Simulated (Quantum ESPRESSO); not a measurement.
# AlGaN2 ([0001] superlattice of 3 + 3 bilayers, cell built by hand): band edges, effective masses and transport, part 6 of 7

Aim: where do the bands of AlGaN2 ([0001] superlattice of 3 + 3 bilayers, cell built by hand) have their extrema, how heavy are electrons and holes, and what Seebeck coefficient follows?

Quantum ESPRESSO 7.5; DFT PBEsol, scalar-relativistic, plane waves, GBRV ultrasoft pseudopotentials.

So far, gap on the ground-state mesh (eV): step 2 (a first look on a coarse mesh) 2.63; step 3 (relaxing the structure) 2.57. The relaxed cell has a = 3.148, c = 15.273 Å (conventional setting).

The structure was built from a prototype and need not be the compound's stable phase.

**7. Curvature at the band edges**

Central differences along 13 directions give the curvature at each extremum. Two step lengths are used, which the caption names.

File bands.in:

```
&control
  verbosity = 'high'
   calculation = 'bands'
   prefix = 'x'
   outdir = './tmp'
   pseudo_dir = './pseudo'
/
&system
  nbnd = 66
   ibrav = 0
   nat = 12
   ntyp = 3
   ecutwfc = 45.0
   ecutrho = 270.0
   occupations = 'fixed'
/
&electrons
  diago_full_acc = .true.
  diago_thr_init = 1.0d-9
   conv_thr = 1.0d-12
   mixing_beta = 0.7
   electron_maxstep = 100
/
ATOMIC_SPECIES
 Ga     69.7230  Ga.upf
 Al     26.9815  Al.upf
 N      14.0070  N.upf
CELL_PARAMETERS angstrom
     3.147658776    0.000000000    0.000000000
    -1.573829388    2.725952463    0.000000000
     0.000000000    0.000000000   15.273368011
ATOMIC_POSITIONS crystal
 Ga     0.333333333   0.666666667  -0.004385353
 Ga     0.666666667   0.333333333   0.166131537
 Ga     0.333333333   0.666666667   0.336929930
 Al     0.666666667   0.333333333   0.503253490
 Al     0.333333333   0.666666667   0.665886182
 Al     0.666666667   0.333333333   0.828293115
 N      0.333333333   0.666666667   0.123793206
 N      0.666666667   0.333333333   0.294358840
 N      0.333333333   0.666666667   0.465510708
 N      0.666666667   0.333333333   0.627535432
 N      0.333333333   0.666666667   0.790095267
 N      0.666666667   0.333333333   0.952597647
K_POINTS crystal
 106
   0.000000000  0.000000000  0.000000000 1
   0.004007724 -0.002003862  0.000000000 1
   0.000000000  0.003470790  0.000000000 1
   0.000000000  0.000000000  0.019446656 1
   0.002833889  0.001037275  0.000000000 1
   0.002833889 -0.003871164  0.000000000 1
   0.002833889 -0.001416944  0.013750862 1
   0.002833889 -0.001416944 -0.013750862 1
      [... 98 more points cut here ...]
```

On the command line:

```sh
$ OMP_NUM_THREADS=1 mpirun -n 4 pw.x -nk 4 -in bands.in > bands.out
```

Output:

```text
[banner, memory and clock lines left out]
Program PWSCF v.7.5

     Atomic positions and unit cell read from directory:
     ./tmp/x.save/

     Message from routine setup:
     using ibrav=0 with symmetry is DISCOURAGED, use correct ibrav instead

     G-vector sticks info

     bravais-lattice index     =            0
     lattice parameter (alat)  =       5.9482  a.u.
     unit-cell volume          =     884.3768 (a.u.)^3
     number of atoms/cell      =           12
     number of atomic types    =            3
     number of electrons       =        96.00
     number of Kohn-Sham states=           66
     kinetic-energy cutoff     =      45.0000  Ry
     charge density cutoff     =     270.0000  Ry
     Exchange-correlation= SLA  PW   PSX  PSC
                           (   1   4  10   8   0   0   0)

     celldm(1)=   5.948213  celldm(2)=   0.000000  celldm(3)=   0.000000
     celldm(4)=   0.000000  celldm(5)=   0.000000  celldm(6)=   0.000000

     crystal axes: (cart. coord. in units of alat)
               a(1) = (   1.000000   0.000000   0.000000 )
               a(2) = (  -0.500000   0.866025   0.000000 )
               a(3) = (   0.000000   0.000000   4.852295 )

     reciprocal axes: (cart. coord. in units 2 pi/alat)
               b(1) = (  1.000000  0.577350 -0.000000 )
               b(2) = (  0.000000  1.154701  0.000000 )
               b(3) = (  0.000000 -0.000000  0.206088 )

     PseudoPot. # 1 for Ga read from file:
     ./pseudo/Ga.upf
     Pseudo is Ultrasoft + core correction, Zval = 19.0
     Using radial grid of  871 points,  6 beta functions with:
                l(1) =   0
                l(2) =   0
                l(3) =   1
                l(4) =   1
                l(5) =   2
                l(6) =   2
     Q(r) pseudized with  8 coefficients,  rinner =    1.250   1.250   1.250
                                                       1.250   1.250

     PseudoPot. # 2 for Al read from file:
     ./pseudo/Al.upf
     Pseudo is Ultrasoft + core correction, Zval =  3.0
     Using radial grid of  893 points,  3 beta functions with:
                l(1) =   0
                l(2) =   1
                l(3) =   2
     Q(r) pseudized with  8 coefficients,  rinner =    0.900   0.900   0.900
                                                       0.900   0.900

     PseudoPot. # 3 for N  read from file:
     ./pseudo/N.upf
     Pseudo is Ultrasoft + core correction, Zval =  5.0
     Using radial grid of  729 points,  4 beta functions with:
                l(1) =   0
                l(2) =   0
                l(3) =   1
                l(4) =   1
     Q(r) pseudized with  8 coefficients,  rinner =    0.900   0.900   0.900

     atomic species   valence    mass     pseudopotential
     Ga               19.00    69.72300     Ga( 1.00)
     Al                3.00    26.98150     Al( 1.00)
     N                 5.00    14.00700     N ( 1.00)

      6 Sym. Ops. (no inversion) found

   Cartesian axes

     site n.     atom                  positions (alat units)
         1        Ga     tau(   1) = (  -0.0000000   0.5773503  -0.0212790  )
         2        Ga     tau(   2) = (   0.5000000   0.2886751   0.8061192  )
         3        Ga     tau(   3) = (  -0.0000000   0.5773503   1.6348833  )
         4        Al     tau(   4) = (   0.5000000   0.2886751   2.4419342  )
         5        Al     tau(   5) = (  -0.0000000   0.5773503   3.2310760  )
         6        Al     tau(   6) = (   0.5000000   0.2886751   4.0191223  )
         7        N      tau(   7) = (  -0.0000000   0.5773503   0.6006811  )
         8        N      tau(   8) = (   0.5000000   0.2886751   1.4283158  )
         9        N      tau(   9) = (  -0.0000000   0.5773503   2.2587951  )
        10        N      tau(  10) = (   0.5000000   0.2886751   3.0449869  )
        11        N      tau(  11) = (  -0.0000000   0.5773503   3.8337751  )
        12        N      tau(  12) = (   0.5000000   0.2886751   4.6222845  )

   Crystallographic axes

     site n.     atom                  positions (cryst. coord.)
         1        Ga     tau(   1) = (  0.3333333  0.6666667 -0.0043854  )
         2        Ga     tau(   2) = (  0.6666667  0.3333333  0.1661315  )
         3        Ga     tau(   3) = (  0.3333333  0.6666667  0.3369299  )
         4        Al     tau(   4) = (  0.6666667  0.3333333  0.5032535  )
         5        Al     tau(   5) = (  0.3333333  0.6666667  0.6658862  )
         6        Al     tau(   6) = (  0.6666667  0.3333333  0.8282931  )
         7        N      tau(   7) = (  0.3333333  0.6666667  0.1237932  )
         8        N      tau(   8) = (  0.6666667  0.3333333  0.2943588  )
         9        N      tau(   9) = (  0.3333333  0.6666667  0.4655107  )
        10        N      tau(  10) = (  0.6666667  0.3333333  0.6275354  )
        11        N      tau(  11) = (  0.3333333  0.6666667  0.7900953  )
        12        N      tau(  12) = (  0.6666667  0.3333333  0.9525976  )

     number of k points=   106
                       cart. coord. in units 2pi/alat
        k(    1) = (   0.0000000   0.0000000   0.0000000), wk =   0.0188679
        k(    2) = (   0.0040077   0.0000000   0.0000000), wk =   0.0188679
        k(    3) = (   0.0000000   0.0040077   0.0000000), wk =   0.0188679
        k(    4) = (   0.0000000   0.0000000   0.0040077), wk =   0.0188679
        k(    5) = (   0.0028339   0.0028339   0.0000000), wk =   0.0188679
        k(    6) = (   0.0028339  -0.0028339   0.0000000), wk =   0.0188679
        [...]

                       cryst. coord.
        k(    1) = (   0.0000000   0.0000000   0.0000000), wk =   0.0188679
        k(    2) = (   0.0040077  -0.0020039   0.0000000), wk =   0.0188679
        k(    3) = (   0.0000000   0.0034708   0.0000000), wk =   0.0188679
        k(    4) = (   0.0000000   0.0000000   0.0194467), wk =   0.0188679
        k(    5) = (   0.0028339   0.0010373   0.0000000), wk =   0.0188679
        k(    6) = (   0.0028339  -0.0038712   0.0000000), wk =   0.0188679
        [...]

     Dense  grid:    66247 G-vectors     FFT dimensions: (  32,  32, 160)

     Smooth grid:    36063 G-vectors     FFT dimensions: (  25,  25, 125)

     Dynamical RAM for                 wfc:       4.54 MB

     Dynamical RAM for     wfc (w. buffer):       4.54 MB

     Dynamical RAM for           str. fact:       3.03 MB

     Dynamical RAM for           local pot:       0.00 MB

     Dynamical RAM for          nlocal pot:       8.87 MB

     Dynamical RAM for                qrad:       3.96 MB

     Dynamical RAM for          rho,v,vnew:       6.78 MB

     Dynamical RAM for           G-vectors:       4.07 MB

     Dynamical RAM for          h,s,v(r/c):       0.80 MB

     Dynamical RAM for          <psi|beta>:       0.13 MB

     Dynamical RAM for                 psi:       9.08 MB

     Dynamical RAM for                hpsi:       9.08 MB

     Dynamical RAM for                spsi:       9.08 MB

     Dynamical RAM for      wfcinit/wfcrot:       9.18 MB

     Dynamical RAM for           addusdens:      49.28 MB

     The potential is recalculated from file :
     ./tmp/x.save/charge-density

     Starting wfcs are   72 randomized atomic wfcs

     Band Structure Calculation
     Davidson diagonalization with overlap

     Computing kpt #:     1  of    27 on this pool

     Computing kpt #:     2  of    27 on this pool

     Computing kpt #:     3  of    27 on this pool

     Computing kpt #:     4  of    27 on this pool

     Computing kpt #:     5  of    27 on this pool

     Computing kpt #:     6  of    27 on this pool

     Computing kpt #:     7  of    27 on this pool

     Computing kpt #:     8  of    27 on this pool

     Computing kpt #:     9  of    27 on this pool

     Computing kpt #:    10  of    27 on this pool

     Computing kpt #:    11  of    27 on this pool

     Computing kpt #:    12  of    27 on this pool

     Computing kpt #:    13  of    27 on this pool

     Computing kpt #:    14  of    27 on this pool
     c_bands:  1 eigenvalues not converged

     Computing kpt #:    15  of    27 on this pool

     Computing kpt #:    16  of    27 on this pool

[...]
Computing kpt #:    20  of    27 on this pool

     Computing kpt #:    21  of    27 on this pool

     Computing kpt #:    22  of    27 on this pool

     Computing kpt #:    23  of    27 on this pool

     Computing kpt #:    24  of    27 on this pool
     c_bands:  1 eigenvalues not converged

     Computing kpt #:    25  of    27 on this pool

     Computing kpt #:    26  of    27 on this pool

     Computing kpt #:    27  of    27 on this pool

     ethr =  1.00E-09,  avg # of iterations = 38.0

     End of band structure calculation

          k = 0.0000 0.0000 0.0000 (  4537 PWs)   bands (ev):

   -83.3167 -83.3111 -83.3111 -83.1932 -83.1867 -83.1867 -83.0835 -83.0804
   -83.0804  -6.7442  -6.3306  -6.2342  -5.8590  -5.4518  -4.6910  -4.2025
    -4.2025  -4.0785  -4.0785  -4.0081  -3.9551  -3.9551  -3.9109  -3.9109
    -3.7738  -3.7738  -3.6599  -3.6599  -3.6056  -2.8813   2.2826   3.9058
     4.0114   6.8649   6.8995   7.7811   7.7811   8.0511   8.0511   8.3097
     8.3097   8.5463   8.5463   8.8881   8.8881   8.9968   9.2349   9.2349
    11.8015  13.3192  13.5718  13.9714  14.6726  14.9808  17.9931  18.0039
    18.6688  18.9947  19.0881  19.3935  19.3935  19.4301  19.4301  19.5230
    19.5230  20.3036

          k = 0.0040 0.0000 0.0000 (  4537 PWs)   bands (ev):

   -83.3167 -83.3111 -83.3111 -83.1932 -83.1867 -83.1867 -83.0835 -83.0804
   -83.0804  -6.7440  -6.3305  -6.2340  -5.8589  -5.4517  -4.6910  -4.2025
    -4.2025  -4.0785  -4.0785  -4.0081  -3.9550  -3.9550  -3.9109  -3.9109
    -3.7739  -3.7738  -3.6599  -3.6599  -3.6055  -2.8812   2.2828   3.9059
     4.0115   6.8647   6.8993   7.7804   7.7809   8.0505   8.0509   8.3091
     8.3096   8.5454   8.5461   8.8874   8.8879   8.9967   9.2339   9.2347
    11.8025  13.3198  13.5724  13.9722  14.6732  14.9815  17.9926  18.0035
    18.6682  18.9938  19.0858  19.3931  19.3939  19.4303  19.4304  19.5231
    19.5234  20.3037

          k = 0.0000 0.0040 0.0000 (  4537 PWs)   bands (ev):

[...]
19.5234  20.3038

          k = 0.0000 0.0000 0.0040 (  4525 PWs)   bands (ev):

[...]
19.5234  20.2955

     [... levels at further points cut ...]
          k = 0.0087-0.0087-0.0087 (  4519 PWs)   bands (ev):

   -83.3166 -83.3110 -83.3110 -83.1931 -83.1866 -83.1866 -83.0834 -83.0803
   -83.0803  -6.7427  -6.3338  -6.2280  -5.8594  -5.4509  -4.6903  -4.2023
    -4.2023  -4.0784  -4.0783  -4.0084  -3.9548  -3.9548  -3.9109  -3.9109
    -3.7742  -3.7738  -3.6602  -3.6599  -3.6033  -2.8811   2.2869   3.8426
     4.0791   6.7564   7.0033   7.7744   7.7793   8.0457   8.0495   8.3043
     8.3090   8.5379   8.5441   8.8815   8.8865   8.9902   9.2258   9.2336
    11.8152  13.3095  13.5898  13.9798  14.6780  14.9865  17.9794  18.0092
    18.6557  18.9754  19.0887  19.3875  19.3940  19.4316  19.4366  19.5268
    19.5285  20.2721

     XML data file, pseudopotentials, collected wavefunctions
```

Wall time 3.5 min (4 MPI ranks of Arm Neoverse N1, shared host); peak memory 0.11 GiB.

This step gave:

| Property | Result |
| --- | --- |
| gap | 2.567 eV |
| least direct gap at the extrema | 2.567 eV |

Principal masses from central differences at 0.008 and 0.03 1/Å; none where several bands meet, where no mass tensor could be fitted or where the gap at the point is too small for a parabola; 0.04 and 0.08 1/Å away from Γ, extrapolated to zero step, since the plane-wave count jumps with k. Band extrema:

| band | point | k1 | k2 | k3 | valleys in the zone | degeneracy | E - E_VBM (eV) | direct gap there (eV) | m1 (m_e) | m2 (m_e) | m3 (m_e) | DOS mass of one valley (m_e) | conductivity mass (m_e) | non-parabolicity (1/eV) |
| --- | --- | --- | --- | --- | --- | --- | --- | --- | --- | --- | --- | --- | --- | --- |
| conduction | Γ | 0 | 0 | 0 | 1 | 1 | 2.567 | 2.567 | 0.241 | 0.241 | 0.267 | 0.25 | 0.249 | - |
| valence | Γ | 0 | 0 | 0 | 1 | 2 | 0 | 2.567 | - | - | - | - | - | - |

Cartesian directions of the cell. Directional masses, by row:

| band | point | branch from the edge | offset from the edge (eV) | m along 100 (m_e) | m along 010 (m_e) | m along 001 (m_e) | m along 110 (m_e) | m along 101 (m_e) | m along 011 (m_e) | m along 111 (m_e) |
| --- | --- | --- | --- | --- | --- | --- | --- | --- | --- | --- |
| conduction | Γ | 1 | 0 | 0.242 | 0.242 | 0.267 | 0.242 | 0.253 | 0.253 | 0.249 |
| valence | Γ | 1 | 0 | 1.79 | 1.79 | 53.3 | 1.79 | 3.46 | 3.48 | 2.64 |
| valence | Γ | 2 | 0 | 0.249 | 0.249 | 53.3 | 0.249 | 0.496 | 0.496 | 0.373 |

The band alignment (eV, zero at the valence-band maximum):

|  | energy (eV) |
| --- | --- |
| conduction Γ | 2.57 |
| valence Γ | 0.00 |
| valence Γ | 0.00 |

The refined gap is 2.567 eV, within a few meV of the value on the ground-state mesh.

(Part 6 of 7 ends here.)

[Launcher and loader lines and one remark on files are left out of these logs.]

[Logs are printed without paths, hosts, clocks, repeated set-up lines and the standing remarks that a program may print on its own settings, such as how far it seeks lower states.]

[Hosts, paths, dates, database ids (printed as entryN), source tags and the programs' standing remarks are cut or masked in the printed files.]
